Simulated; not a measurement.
**How the smearing shapes the phonons of Ag-Zn stack of (100) layers**

Wanted: frequencies of Ag-Zn stack of (100) layers solved wavevector by wavevector at several smearings. The first relaxation steps of the session are not shown, so no cell shown is the starting entry, unless a step says so.

Method: DFT PBEsol, scalar-relativistic, plane waves, PAW.

## 1. The cell after earlier relaxation steps

The cell holds 2 atoms: 1 Ag and 1 Zn. Cell: a = 2.683 Å, b = 2.683 Å, c = 27.726 Å, α = 90.0°, β = 90.0°, γ = 90.0°. Vacuum lies along c.

## 2. Tight relaxation

Residual forces and stress shift phonon frequencies, so the cell is relaxed again, with tight thresholds and the mesh and smearing of this input. Earlier relaxation steps are not shown.

input.yaml

```yaml
crystal:
  lattice:
    - [2.6831785924, 0.0, 0.0]
    - [0.0, 2.6831785924, 0.0]
    - [0.0, 0.0, 27.7257976725]
  atoms:
    - { symbol: Ag, position: [0.0, 0.0, 0.1974351121] }
    - { symbol: Zn, position: [0.5, 0.5, 0.2701041866] }
  periodic: [true, true, false]
kpoints:
  mp_grid: { grid: [12, 12, 1] }
hamiltonian:
  xc: pbesol
scf:
  occupations: { method: methfessel_paxton, width: 0.2 }
output:
  forces: true
  stress: true
  eigenvalues: true
  write_density: true
  write_potential: true
  elf: true
  volumetric_format: npy
relax:
  adjacent_minimum: "off"
  f_tol: 0.001
  max_steps: 60
  cell: { stress_2d_tol: 0.002 }
```

On the command line:

```sh
> dft run input.yaml --threads 4 --pin off --max-ram 8192MiB --backend cpu --events-out ev --progress --plain --runs-dir out
```

Numbers of over 12 decimals in the logs are rounded to 6 here.

Log:

```text
[the first part of the log is left out]
  E_vxc        = -285.940705  (∫ρ·V_xc dr)
  E_paw        = -5623.513825  (= ΣΔE_a)
  E_vpaw       = -804.296920  (= ΣTr[D̂ρ^β])
  E_aug_tail   = -0.000061  (compensation charges beyond the density's cutoff)
  E_ewald      = 30960.370788
  E_core_change = 1.120094  (= ΣΔE_core)
  E_smearing   = 0.000215  (= −TS)
  E_closure    = -0.000000  (closes the sum)
  Σ components = -10802.184729   (vs F -10802.184729, Δ=0.00e0)
--- Forces (eV/Å), atoms counted from 1 ---
  atom   1  Ag    -0.00000000    -0.00000000     0.00000018
  atom   2  Zn     0.00000000     0.00000000    -0.00000024
  max |Σ_I F_I| component: 6.05e-8 eV/Å
--- 2D stress c σ (N/m, compression-positive) ---
       -0.000099       0.000000      -0.000000
        0.000000      -0.000099       0.000000
       -0.000000       0.000000      -0.000000
  P = ½ c Tr σ = -0.0001 N/m
--- Band table (eV; the first three rows and the last of 28) ---
  k-point 0: bands = ["-96.4836", "-59.9653", "-59.8920", "-59.8920", "-12.9136", "-12.2719", "-12.0119", "-11.4063", "-11.4063", "-11.2039", "-10.7609", "-10.2605", "-8.0985", "-8.0985", "-7.4913", "-7.4036", "-4.3633", "-0.4684 (-0.4755°)", "0.0381", "0.6735"]
  k-point 1: bands = ["-96.4824", "-59.9640", "-59.9063", "-59.8909", "-12.7809", "-12.2391", "-11.9612", "-11.4424", "-11.4029", "-11.2261", "-10.6730", "-10.1812", "-8.2563", "-8.0876", "-7.5711", "-7.2766", "-4.1090", "-0.3277 (-0.3346°)", "0.1866", "0.8175"]
  k-point 2: bands = ["-96.4792", "-59.9604", "-59.9452", "-59.8878", "-12.4721", "-12.1038", "-11.8520", "-11.4934", "-11.3941", "-11.2855", "-10.4999", "-9.8601", "-8.5954", "-8.0580", "-7.7825", "-6.9157", "-3.4378", "0.0937 (0.0876°)", "0.6309", "1.2489"]
  k-point 27: bands = ["-96.4483", "-60.0815", "-60.0815", "-59.9264", "-12.2404", "-11.9318", "-11.9318", "-11.6737", "-10.9512", "-10.5553", "-9.4353", "-9.4353", "-8.1305", "-6.6222", "-2.1136", "-2.1136", "-0.0636", "2.2319", "2.3134", "2.3134"]
  ° read free of the cell's end (the report's vacuum.weakly_bound_levels)
--- Relaxed structure (5 steps of the walk, 5 accepted, 1 SCFs on fresh bases) ---
  F+E_penalty+E_count = -10802.18472881 eV   max|allowed force component| = 2.123e-7 eV/Å   (the final SCF, on the basis selected at the relaxed cell)
  cell:  # Å, volume = 197.8423 Å³
    - [2.671268, 0, 0]
    - [0, 2.671268, 0]
    - [0, 0, 27.7257976725]
  atoms:
    - { symbol: Ag, position: [-1.250797912098245e-18, 0, 0.196812] }
    - { symbol: Zn, position: [0.5, 0.5, 0.270727] }
```

The job ended after 29 s (4 threads of Arm Neoverse V2, shared host; peak memory 0.52 GiB).

The steps of the relaxation:

```
step  energy less that of the first step (eV)  largest force component (eV/Å)  volume (Å³)
   1                                   0.0000                          0.0490       199.61
   2                                  -0.0008                          0.0211       199.00
   3                                  -0.0013                          0.0061       197.60
   4                                  -0.0013                          0.0021       197.87
   5                                  -0.0013                          0.0000       197.84
   6                                  -0.0012                          0.0000       197.84
```

The log counts 1 steps on a newly chosen plane-wave basis, not all of them marked here; energy and pressure can jump at such steps.

```
cell as run  before  after  change
      a (Å)   2.683  2.671  -0.4 %
      b (Å)   2.683  2.671  -0.4 %
```

The atoms that moved most (Å, along periodic axes as changes of fractional coordinates times the final cell, across vacuum about the mean position):

```
atom     dx     dy      dz  length
 Ag1  0.000  0.000  -0.017   0.017
 Zn2  0.000  0.000   0.017   0.017
```

The relaxed structure:

```cif
data_structure
_symmetry_space_group_name_H-M 'P 1'
_symmetry_Int_Tables_number 1
_cell_length_a 2.6713
_cell_length_b 2.6713
_cell_length_c 27.7258
_cell_angle_alpha 90.000
_cell_angle_beta 90.000
_cell_angle_gamma 90.000
_cell_volume 197.84
loop_
_atom_site_label
_atom_site_type_symbol
_atom_site_fract_x
_atom_site_fract_y
_atom_site_fract_z
_atom_site_occupancy
Ag1 Ag 0.00000 0.00000 0.19681 1
Zn2 Zn 0.50000 0.50000 0.27073 1
```

This step gave:

```
metallic on mesh  : yes
gap on the k-mesh : 0 eV
```

Valence density in the ca plane at fractional y = 0.000, with atoms of Ag within 0.2 Å of it. It is the smooth field of the valence electrons, not physical close to the nuclei.

Values in e/Å³, 5 rows by 16 columns, each cell a mean:
```
 0  0  0  0  1 10  2  0  0  0  0  0  0  0  0  0
 0  0  0  0  0  1  0  0  0  0  0  0  0  0  0  0
 0  0  0  0  0  0  0  0  0  0  0  0  0  0  0  0
 0  0  0  0  0  3  1  0  0  0  0  0  0  0  0  0
 0  0  0  0  1 14  2  0  0  0  0  0  0  0  0  0
```
Columns run along c (16.0 Å, from fractional 0.00 to 0.58 of the cell), rows up along a (2.7 Å). Atoms in or near the plane, at fractional coordinates: Ag at (0.20, 0.00).

Electrostatic potential energy in the ca plane at fractional y = 0.000, with atoms of Ag within 0.2 Å of it. With pseudopotentials it is smooth inside the atoms' cores, unlike the true potential.

Ten even steps from '0' (-35 eV) to '9' (0 eV), each cell a mean:
```
99999999999961000379999999999999999999999999
99999999999974101589999999999999999999999999
99999999999997546888889999999999999999999999
99999999999998888898888999999999999999999999
99999999999998767888888999999999999999999999
99999999999985213688899999999999999999999999
99999999999972000489999999999999999999999999
99999999999961000279999999999999999999999999
```
Columns run along c (16.0 Å, from fractional 0.00 to 0.58 of the cell; values clipped at the 3rd and 97th percentile), rows up along a (2.7 Å). Atoms in or near the plane, at fractional coordinates: Ag at (0.20, 0.00).

ELF in the ca plane at fractional y = 0.000, with atoms of Ag within 0.2 Å of it. It is the smooth field of the valence electrons, not physical close to the nuclei.

Ten even steps from '0' (0.00) to '9' (0.83), each cell a mean:
```
00000000001235897422233321000000000000000000
00000000001224565322334321000000000000000000
00000000001122333223344432100000000000000000
00000000001122222223344432100000000000000000
00000000001122222223344432100000000000000000
00000000001123454222334331000000000000000000
00000000001235776422333321000000000000000000
00000000001236897522233221000000000000000000
```
Columns run along c (16.0 Å, from fractional 0.00 to 0.58 of the cell), rows up along a (2.7 Å). Atoms in or near the plane, at fractional coordinates: Ag at (0.20, 0.00).

## 3. Wavevectors along a line: Fermi–Dirac smearing of 0.1 eV

Each wavevector is solved by itself, so no interpolation smooths a dip of the branch.

input.yaml

```yaml
crystal:
  lattice:
    - [2.6712684085, 0.0, 0.0]
    - [0.0, 2.6712684085, 0.0]
    - [0.0, 0.0, 27.7257976725]
  atoms:
    - { symbol: Ag, position: [0.0, 0.0, 0.1968120886] }
    - { symbol: Zn, position: [0.5, 0.5, 0.2707272101] }
  periodic: [true, true, false]
kpoints:
  mp_grid: { grid: [20, 20, 1] }
hamiltonian:
  xc: pbesol
scf:
  occupations: { method: fermi_dirac, width: 0.1 }
output:
  eigenvalues: true
phonons:
  method: dfpt
  qpoints: [[0, 0, 0], [0.0, 0.25, 0.0], [0.0, 0.5, 0.0]]
```

Log:

```text
[...]
Crystal: 2 atoms, lattice volume = 197.842 Å³
Basis set: ecut = 420 eV, 3865 PW (Γ), exchange–correlation on 36×36×384 points (8 copies of the dense FFT grid, shifted against one another)
Bands: 20, of which v1, the nominal top of the filled ones, is band 16 counted from 1 (15 counted from 0)
Symmetry: 8 space group operations
k-points: 66 of 400
[...]
SCF iter   1: F=—  HF=-10802.187344 eV  |F-HF|=—  |Δ(HF+E_count)|=         —  Δρ=2.80e-3  dr2=1.79e-2  ethr=1.77e-3  ⟨swp⟩=13.8  Hψ=11343  notcnv=0
[...]
SCF iter  11: F=-10802.184980 eV  HF=-10802.184980 eV  |F-HF|=1.46e-11  |Δ(HF+E_count)|=  3.40e-10  Δρ=1.40e-8  dr2=6.00e-13  ethr=1.00e-12  ⟨swp⟩=12.9  Hψ=10198  notcnv=0
SCF 1 converged in 11 iterations: F = -10802.184980 eV  dr2 = 6.00e-13
[...]
NSCF: frozen V_eff on 66 k-points
[...]
DFPT response loops at q = (0, 0, 0) (fractional): preconditioner auto → none (partly filled bands, converged f_vac=0.778); β = 0.50; Broyden in place of MSR1
[...]
SCF converged after 11 iterations
Free energy (F): -10802.184980 eV
[...]
Internal energy: -10802.160760 eV  (E = F + TS)
E sigma→0 (E₀):  -10802.172870 eV
Entropy (-TS):   -0.024220 eV (-12.110 meV/atom)
Fermi energy:    -4.400403 eV
[...]
--- Band table (eV; the first three rows and the last of 66) ---
  k-point 0: bands = [... 12 lower, -8.0715, -8.0715, -7.4665, -7.3791, -4.3415, -0.4625 (-0.4698°), 0.0382, 0.6764]
  k-point 1: bands = [... 12 lower, -8.1324, -8.0675, -7.4959, -7.3321, -4.2475, -0.4119 (-0.4191°), 0.0917, 0.7282]
  k-point 2: bands = [... 12 lower, -8.2904, -8.0560, -7.5799, -7.1976, -3.9811, -0.2599 (-0.2669°), 0.2521, 0.8836]
  k-point 65: bands = [... 12 lower, -8.1024, -6.5971, -2.0687, -2.0687, -0.0177, 2.2805, 2.3418, 2.3418]
  ° read free of the cell's end (the report's vacuum.weakly_bound_levels)
--- Phonons (Γ-DFPT): 4 representative perturbations + reference (Σ response iterations 16) ---
  ASR residual: 6.908e-5 → 0.000e0 eV/Å²; symmetrization residual: 3.387e-5 eV/Å²
  ASR residual per site (eV/Å²): 6.91e-5 2.29e-5
  Γ frequencies (cm⁻¹): 0.00 0.00 0.00 75.00 75.00 121.50
  non-analytic LO–TO correction: not included (Born effective charges unavailable; polar crystals: no LO–TO splitting at Γ)
--- Phonons (arbitrary-q DFPT): 3 explicit q-points ---
  q = [0, 0, 0] (of the zone-centre solve; hermiticity 3.07e-5, symmetrization 1.18e-11): -0.00 -0.00 0.00 75.00 75.00 121.50
  q = [0, 0.25, 0] (6 solved perturbations on 220 of 400 k-point pairs; hermiticity 8.72e-6, symmetrization 5.29e-10): -23.17 30.18 62.29 83.83 128.56 154.03
[...]
sum rule: each row above includes the acoustic sum rule's correction from the zone centre's row sums; it moved no ω² by more than (0.42 cm⁻¹)²
```

Run time: 3.5 min. Hardware: 4 threads; peak memory 2 GiB.

Each wavevector solved by linear response. Frequency against |q| along the line:

```
|q| along the line (Å⁻¹)  mode 1 (cm⁻¹)  mode 2 (cm⁻¹)  mode 3 (cm⁻¹)  mode 4 (cm⁻¹)  mode 5 (cm⁻¹)  mode 6 (cm⁻¹)
                   0.000              0              0              0             75             75            122
                   0.588          -23.2           30.2           62.3           83.8            129            154
                   1.176          -27.3           28.3           36.8           85.5            169            206
```

## 4. Wavevectors along a line: Fermi–Dirac smearing of 0.25 eV

The smearing blurs the Fermi surface that screens the phonons; a Fermi–Dirac width is an electronic temperature.

input.yaml, as its differences from that of step 3:

```diff
@@ -14,3 +14,3 @@
 scf:
-  occupations: { method: fermi_dirac, width: 0.1 }
+  occupations: { method: fermi_dirac, width: 0.25 }
 output:
```

Wider smearing eases the sum over k-points of a metal but moves the result away from its zero-temperature value.

Log:

```text
band count auto-derived: 22 (N_el = 31.0; filled up to band 16; 20 by the electrons, moments and atoms)
[...]
Crystal: 2 atoms, lattice volume = 197.842 Å³
Basis set: ecut = 420 eV, 3865 PW (Γ), exchange–correlation on 36×36×384 points (8 copies of the dense FFT grid, shifted against one another)
Bands: 22, of which v1, the nominal top of the filled ones, is band 16 counted from 1 (15 counted from 0)
Symmetry: 8 space group operations
k-points: 66 of 400
[...]
SCF iter   1: F=—  HF=-10802.248127 eV  |F-HF|=—  |Δ(HF+E_count)|=         —  Δρ=2.91e-3  dr2=2.11e-2  ethr=1.77e-3  ⟨swp⟩=12.9  Hψ=11964  notcnv=0
[...]
SCF iter  10: F=-10802.245196 eV  HF=-10802.245196 eV  |F-HF|=1.58e-10  |Δ(HF+E_count)|=  9.90e-10  Δρ=3.74e-8  dr2=6.13e-12  ethr=1.00e-12  ⟨swp⟩=16.0  Hψ=12369  notcnv=0
SCF 1 converged in 10 iterations: F = -10802.245196 eV  dr2 = 6.13e-12
[...]
SCF converged after 10 iterations
Free energy (F): -10802.245196 eV
[...]
Internal energy: -10802.104914 eV  (E = F + TS)
E sigma→0 (E₀):  -10802.175055 eV
Entropy (-TS):   -0.140283 eV (-70.141 meV/atom)
Fermi energy:    -4.465863 eV
[...]
--- Band table (eV; the first three rows and the last of 66) ---
  k-point 0: bands = [... 12 lower, -8.1414, -8.1414, -7.5388, -7.4378, -4.3935, -0.4975 (-0.5044°), 0.0145, 0.6568, ... 2 higher]
  k-point 1: bands = [... 12 lower, -8.2020, -8.1375, -7.5681, -7.3910, -4.2996, -0.4468 (-0.4536°), 0.0680, 0.7086, ... 2 higher]
  k-point 2: bands = [... 12 lower, -8.3593, -8.1259, -7.6522, -7.2568, -4.0334, -0.2948 (-0.3013°), 0.2282, 0.8641, ... 2 higher]
  k-point 65: bands = [... 12 lower, -8.1720, -6.6697, -2.1387, -2.1387, -0.0870, 2.2085, 2.2780, 2.2780, ... 2 higher]
  ° read free of the cell's end (the report's vacuum.weakly_bound_levels)
[...]
ASR residual: 1.724e-4 → 0.000e0 eV/Å²; symmetrization residual: 2.263e-5 eV/Å²
  ASR residual per site (eV/Å²): 1.72e-4 3.47e-5
  Γ frequencies (cm⁻¹): 0.00 0.00 0.00 74.68 74.68 122.38
[...]
--- Phonons (arbitrary-q DFPT): 3 explicit q-points ---
[...]
```

Elapsed: 3.9 min, on 4 threads; peak memory 2.1 GiB; 15 min of CPU time.

Each wavevector solved by linear response. Table of frequency by |q| along the line:

```
|q| along the line (Å⁻¹)  mode 1 (cm⁻¹)  mode 2 (cm⁻¹)  mode 3 (cm⁻¹)  mode 4 (cm⁻¹)  mode 5 (cm⁻¹)  mode 6 (cm⁻¹)
                   0.000              0              0              0           74.7           74.7            122
                   0.588          -24.4           29.9           61.7           83.2            129            154
                   1.176          -28.5           33.1           39.4           85.6            169            206
```

Against step 3 (now smearing width 0.25 eV), the free energy moves by -30.1 meV an atom.

(Part 1 of 2 ends here.)

[Logs are printed without paths, hosts, clocks, repeated set-up lines and the standing remarks that a program may print on its own settings, such as how far it seeks lower states.]

[Hosts, paths, dates, database ids (printed as entryN), source tags and the programs' standing remarks are cut or masked in the printed files.]
